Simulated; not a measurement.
# Simulated STM of Rh(311), part 3 of 3

Wanted: filled- and empty-state images of Rh(311).

Plane-wave DFT, PBE, built-in PAW (the session's first sound run).

So far, work function, upper face (eV): step 2 (relaxing the slab) 4.81; step 3 (images and spectra) 4.82.

## (4) Varying the input

Level of this step: plane-wave DFT, PBE, built-in PAW; Tersoff-Hamann images.

A run with a changed input: it repeats the earlier run that gave the images with kpoints.mp_grid.grid from [24, 14, 1] to [6, 4, 1]; its output block differs too.

The input, input.yaml:

```yaml
crystal:
  lattice:
    - [2.68700577, -1.5e-09, 0.0]
    - [-1.3435028825, 4.4558949708, 0.0]
    - [0.0, 0.0, 25.0202017658]
  atoms:
    - { symbol: Rh, position: [0.81818182, 0.63636364, 0.3397254778] }
    - { symbol: Rh, position: [0.09090909, 0.18181818, 0.3855181984] }
    - { symbol: Rh, position: [0.3644806649, 0.7285387872, 0.4302072152] }
    - { symbol: Rh, position: [0.6367896856, 0.2728991673, 0.4779587414] }
    - { symbol: Rh, position: [0.9081006107, 0.8153545636, 0.5226956907] }
    - { symbol: Rh, position: [0.178773939, 0.3573186858, 0.5686234566] }
    - { symbol: Rh, position: [0.455191581, 0.9088833482, 0.6181579508] }
    - { symbol: Rh, position: [0.7279292947, 0.455024445, 0.6572451868] }
kpoints:
  mp_grid: { grid: [6, 4, 1] }
hamiltonian:
  xc: pbe
scf:
  occupations: { method: fermi_dirac, width: 0.05 }
  convergence: { dr2_threshold: 1.0e-09 }
  n_extra_bands: 18
efield:
  axis: 3
  dipole_correction: true
  ramp_position: 0.97
  ramp_width: 0.06
output:
  band_densities: [{ e_range: [-0.5, 0] }, { e_range: [0, 0.5] }]
  write_potential: true
  write_density: true
  volumetric_format: npy
```

On the command line:

```
> dft run input.yaml --threads 4 --pin off --max-ram 6144MiB --backend cpu --events-out ev --progress --plain --runs-dir out
```

Numbers of over 12 decimals in the logs are rounded to 6 here.

The program printed:

```text
[...]
Crystal: 8 atoms, lattice volume = 299.567 Å³
Basis set: ecut = 420 eV, 5881 PW (Γ)
Bands: 86, of which v1, the nominal top of the filled ones, is band 68 counted from 1 (67 counted from 0)
Symmetry: 1 space group operations
[...]
k-points: 14 of 24 (time reversal used)
[...]
SCF iter   1: F=—  HF=-51219.367634 eV  |F-HF|=—  |Δ(HF+E_count)|=         —  Δρ=9.10e-3  dr2=7.70e-1  ethr=1.77e-3  p=-0.010 e·Å  D=-6.20e-3 V/Å  ΔV_dip=0.16 eV  dr2_dipole=2.07e-4  V_vac-E_F(+/−)=4.70/4.55 eV  ⟨swp⟩=8.1  Hψ=5612  notcnv=0  defer=45
[...]
SCF iter  11: F=-51219.349117 eV  HF=-51219.349117 eV  |F-HF|=3.20e-10  |Δ(HF+E_count)|=   7.24e-9  Δρ=2.37e-7  dr2=2.64e-10  ethr=1.00e-12  p=-0.007 e·Å  D=-4.41e-3 V/Å  ΔV_dip=0.11 eV  dr2_dipole=3.57e-11  V_vac-E_F(+/−)=4.77/4.66 eV  ⟨swp⟩=12.9  Hψ=4620  notcnv=0
SCF 1 converged in 11 iterations: F = -51219.349117 eV  dr2 = 2.64e-10
[...]
SCF converged after 11 iterations
Free energy (F): -51219.349117 eV
[...]
Internal energy: -51219.243517 eV  (E = F + TS)
E sigma→0 (E₀):  -51219.296317 eV
Entropy (-TS):   -0.105600 eV (-13.200 meV/atom)
Fermi energy:    5.212512 eV
Dipole field:    D = -0.004408 V/Å  (p = -0.007298 e·Å, saw-weighted, corrected)
Work function:   Φ+ = 4.7675 eV   Φ− = 4.6572 eV
[...]
--- Band table (eV; the first three rows and the last of 14) ---
  k-point 0: bands = [... 64 lower, 4.4034, 4.4096, 4.4818, 4.7932, 5.0707, 5.3526, 5.3773, 5.6784, ... 14 higher]
  k-point 1: bands = [... 64 lower, 4.5577, 4.5989, 4.6969, 4.9098, 4.9479, 5.2119, 5.3833, 5.6399, ... 14 higher]
  k-point 2: bands = [... 64 lower, 4.9801, 5.0230, 5.0542, 5.1795, 5.3709, 5.5533, 5.5889, 5.7102, ... 14 higher]
  k-point 13: bands = [... 64 lower, 5.4710, 5.5716, 5.6543, 5.7116, 5.8231, 5.9275, 6.1847, 6.2884, ... 14 higher]
--- Band densities, each state counted as filled ---
  window                                       electrons  max residual (eV)  cut levels
  e_range: [-0.5, 0]                            7.833333             5.4e-6           0
  e_range: [0, 0.5]                             6.833333             7.4e-5           0
```

Wall time 15 s (4 threads of Arm Neoverse V1, shared host); peak memory 0.93 GiB; 57 s of CPU time.

```csv
quantity,this run,earlier run,difference
"work function, upper face (eV)",4.767,4.822,-0.054
"work function, lower face (eV)",4.657,4.714,-0.057
dipole along the normal (e·Å),-0.007298,-0.007102,-2.0e-4
decay constant at -0.5 V (Å⁻¹),1.274,1.239,0.035
"corrugation at -0.5 V, setpoint from 2.5 Å (Å)",0.9132,0.8391,0.074
decay constant at +0.5 V (Å⁻¹),1.105,1.146,-0.041
"corrugation at +0.5 V, setpoint from 2.5 Å (Å)",0.7058,0.8600,-0.15
```

What moves beyond 0.01 in its unit (for the dipole 0.5 % and 5e-5 e·Å, for corrugations under 0.1 Å a tenth of their size): corrugation at +0.5 V, setpoint from 2.5 Å (-0.154 Å), corrugation at -0.5 V, setpoint from 2.5 Å (+0.0742 Å), work function, lower face (-0.0573 eV), work function, upper face (-0.0544 eV) and decay constant at +0.5 V (-0.0412 Å⁻¹), among others.

The change shows in the results, which are not taken further.

## (5) Varying the input

Another changed input: it repeats the earlier run that gave the images with efield.dipole_correction from true to false and efield.amplitude to 0.1; its output block differs too.

Edit input.yaml of step 4 so:

```diff
@@ -15,3 +15,3 @@
 kpoints:
-  mp_grid: { grid: [6, 4, 1] }
+  mp_grid: { grid: [24, 14, 1] }
 hamiltonian:
@@ -24,5 +24,6 @@
   axis: 3
-  dipole_correction: true
+  dipole_correction: false
   ramp_position: 0.97
   ramp_width: 0.06
+  amplitude: 0.1
 output:
```

The program printed:

```text
[...]
Crystal: 8 atoms, lattice volume = 299.567 Å³
Basis set: ecut = 420 eV, 5881 PW (Γ)
Bands: 86, of which v1, the nominal top of the filled ones, is band 68 counted from 1 (67 counted from 0)
Symmetry: 1 space group operations
[...]
k-points: 170 of 336 (time reversal used)
[...]
SCF iter   1: F=—  HF=-51219.987176 eV  |F-HF|=—  |Δ(HF+E_count)|=         —  Δρ=3.67e-2  dr2=7.44e1  ethr=1.77e-3  p=-0.010 e·Å  V_vac-E_F(+/−)=5.70/3.41 eV  ⟨swp⟩=8.1  Hψ=68793  notcnv=0  defer=570
[...]
SCF iter  12: F=-51219.462638 eV  HF=-51219.462638 eV  |F-HF|=7.28e-12  |Δ(HF+E_count)|=   1.51e-9  Δρ=1.87e-7  dr2=2.28e-10  ethr=1.00e-12  p=0.115 e·Å  V_vac-E_F(+/−)=5.78/3.65 eV  ⟨swp⟩=15.1  Hψ=46543  notcnv=0
SCF 1 converged in 12 iterations: F = -51219.462638 eV  dr2 = 2.28e-10
[...]
SCF converged after 12 iterations
Free energy (F): -51219.462638 eV
[...]
Internal energy: -51219.355691 eV  (E = F + TS)
E sigma→0 (E₀):  -51219.409164 eV
Entropy (-TS):   -0.106946 eV (-13.368 meV/atom)
Fermi energy:    5.181950 eV
Dipole field:    D = 0.069240 V/Å  (p = 0.114627 e·Å, saw-weighted)
Work function:   not extracted (applied field tilts the vacuum); planar V_es + V_field profile in the machine report
[...]
--- Band table (eV; the first three rows and the last of 170) ---
  k-point 0: bands = [... 64 lower, 4.3502, 4.3704, 4.4243, 4.7439, 5.0253, 5.3016, 5.3233, 5.6232, ... 14 higher]
  k-point 1: bands = [... 64 lower, 4.3127, 4.3818, 4.4613, 4.7825, 4.9896, 5.2127, 5.3511, 5.6539, ... 14 higher]
  k-point 2: bands = [... 64 lower, 4.4033, 4.4089, 4.5089, 4.8603, 4.9045, 5.1210, 5.3385, 5.6473, ... 14 higher]
  k-point 169: bands = [... 64 lower, 5.4211, 5.5238, 5.6015, 5.6521, 5.7643, 5.8666, 6.1227, 6.2248, ... 14 higher]
--- Band densities, each state counted as filled ---
  window                                       electrons  max residual (eV)  cut levels
  e_range: [-0.5, 0]                            7.000000             5.1e-6           0
  e_range: [0, 0.5]                             6.940476             6.3e-5           0
```

The job ended after 3.4 min (4 threads; peak memory 4 GiB).

```csv
quantity,this run,earlier run,difference
dipole along the normal (e·Å),0.1146,-0.007102,0.12
decay constant at -0.5 V (Å⁻¹),1.298,1.239,0.059
"corrugation at -0.5 V, setpoint from 2.5 Å (Å)",0.8213,0.8391,-0.018
decay constant at +0.5 V (Å⁻¹),1.210,1.146,0.064
"corrugation at +0.5 V, setpoint from 2.5 Å (Å)",0.8403,0.8600,-0.020
```

The applied field differs between the two, so the dipoles differ in any case.

With the dipole correction off, the periodic images add a field of their own to the typed one.

Besides the dipole, what moves beyond 0.01 in its unit (for the dipole 0.5 % and 5e-5 e·Å, for corrugations under 0.1 Å a tenth of their size): decay constant at +0.5 V (+0.064 Å⁻¹), decay constant at -0.5 V (+0.059 Å⁻¹), corrugation at +0.5 V, setpoint from 2.5 Å (-0.0196 Å) and corrugation at -0.5 V, setpoint from 2.5 Å (-0.0178 Å).

These numbers are not those of the isolated slab.

## (6) Results

| Property | Result |
| --- | --- |
| work function | 4.82 eV |
| filled states, sample bias -0.1 V, setpoint the mean density at 2.5 Å | corrugation 0.64 Å, highest over Rh |
| filled states, sample bias -0.1 V, setpoint the mean density at 4 Å | corrugation 0.26 Å, highest over Rh |
| filled states, sample bias -0.5 V, setpoint the mean density at 2.5 Å | corrugation 0.84 Å, highest over Rh |
| filled states, sample bias -0.5 V, setpoint the mean density at 4 Å | corrugation 0.37 Å, highest over Rh |
| filled states, sample bias -1 V, setpoint the mean density at 2.5 Å | corrugation 0.68 Å, highest over Rh |
| filled states, sample bias -1 V, setpoint the mean density at 4 Å | corrugation 0.29 Å, highest over Rh |
| empty states, sample bias +0.1 V, setpoint the mean density at 2.5 Å | corrugation 0.74 Å, highest over Rh |
| empty states, sample bias +0.1 V, setpoint the mean density at 4 Å | corrugation 0.31 Å, highest over Rh |
| empty states, sample bias +0.5 V, setpoint the mean density at 2.5 Å | corrugation 0.86 Å, highest over Rh |
| empty states, sample bias +0.5 V, setpoint the mean density at 4 Å | corrugation 0.36 Å, highest over Rh |
| empty states, sample bias +1 V, setpoint the mean density at 2.5 Å | corrugation 0.77 Å, highest over Rh |
| empty states, sample bias +1 V, setpoint the mean density at 4 Å | corrugation 0.31 Å, highest over Rh |

The bright spots lie over Rh in the filled states and over Rh in the empty states, with corrugations from 0.26 to 0.86 Å. Between 3 and 5 Å the density falls as exp(−2κz) with κ from 1.11 to 1.24 Å⁻¹, so the current drops by a factor of 9.2 to 12 per ångström. On this stepped face the corrugation is mostly the profile of the step. Windows of 0.1 eV or less hold few states of the mesh, so their images are sensitive to sampling. The Tersoff-Hamann model takes an s-wave tip and leaves out forces between tip and sample. Images nearer than 3 Å are at the edge of what it can describe. The in-plane cell was held at the value typed in, not relaxed. Spin-orbit coupling is left out, which matters for the bands of elements this heavy.

[Logs are printed without paths, hosts, clocks, repeated set-up lines and the standing remarks that a program may print on its own settings, such as how far it seeks lower states.]

[Hosts, paths, dates, database ids (printed as entryN), source tags and the programs' standing remarks are cut or masked in the printed files.]
